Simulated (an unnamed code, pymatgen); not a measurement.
**Powder pattern of ZnCuTeCl**

Space group P4/nmm (no. 129, origin choice 1), a = 4.2722 Å, c = 9.4468 Å.

```
site  atom    x  y       z
  2c    Te  1/2  0  0.6698
  2c    Zn  1/2  0  0.1560
  2b    Cu    0  0     1/2
  2a    Cl    0  0       0
```

The structure is made up (other elements in a known structure type) and was relaxed with DFT (PBE) in that symmetry; it need not be stable.

Predict the lines for neutrons of λ = 1.494 Å, 5° to 65° (lines of intensity 1 or more), with isotropic B of 0.83 Å² (Te), 1.32 Å² (Zn), 1.04 Å² (Cu) and 1.05 Å² (Cl).

```
2θ (°)   d (Å)      I  hkl
 9.071  9.4468    3.5  001
18.199  4.7234   25.2  002
27.273  3.1684   31.8  102
28.633  3.0209    4.8  110
34.138  2.5449  100.0  112
36.878  2.3617    4.9  004
40.938  2.1361   56.5  200
42.374  2.0669   10.9  104
45.139  1.9463   16.3  202
47.342  1.8606   57.9  114
49.891  1.7712   18.9  212
55.593  1.6019    1.4  115
56.267  1.5842    8.5  204
56.647  1.5745   14.3  006
59.281  1.5105   27.1  220
60.384  1.4854   10.8  214
62.560  1.4387    8.6  222
64.691  1.3962    2.2  116
```

The strongest lines are 112 at 34.14°, 114 at 47.34° and 200 at 40.94°. These are simulated lines (pymatgen; kinematic powder neutron diffraction, constant wavelength, bound coherent scattering lengths of natural elements, Lorentz factor 1/(sin² θ cos θ), nuclear scattering alone).

Intensity goes as |F|² × multiplicity × Lorentz factor, with F = Σ b exp(−B s²) × Σ exp 2πi(hx + ky + lz) over the elements, s = sin θ/λ (b in fm):

| hkl | s (Å⁻¹) | Te: b·T × phase sum | Zn: b·T × phase sum | Cu: b·T × phase sum | Cl: b·T × phase sum | abs F | m | L | I |
| --- | --- | --- | --- | --- | --- | --- | --- | --- | --- |
| 112 | 0.196 | 5.62 × (1.07) | 5.40 × (0.76) | 7.41 × (2.00) | 9.20 × (2.00) | 43.3 | 8 | 12.1 | 100.0 |
| 102 | 0.158 | 5.68 × (0.00-1.69i) | 5.50 × (0.00-1.85i) | 7.52 × (0.00) | 9.33 × (0.00) | 19.8 | 8 | 18.5 | 31.8 |
| 004 | 0.212 | 5.59 × (-0.86) | 5.35 × (-1.42) | 7.37 × (2.00) | 9.14 × (2.00) | 20.6 | 2 | 10.5 | 4.9 |

For 112, |F| is 78 % of what all atoms in phase would give; for 102 it is 35 %.

Wall times of the underlying runs (ZnCuTeCl), all on 4 threads of Arm Neoverse V1, shared host:

| program | run | level | atoms | k-mesh | cutoff | wall time |
| --- | --- | --- | --- | --- | --- | --- |
| pymatgen | neutron powder pattern | – | – | – | – | 1.5 s |
| unnamed code | cell relaxation | PBE, spin-polarised | 8 | 7×7×3 | 420 eV | 65 s |

[Logs are printed without paths, hosts, clocks, repeated set-up lines and the standing remarks that a program may print on its own settings, such as how far it seeks lower states.]

[A formula made up here can match a known compound.]
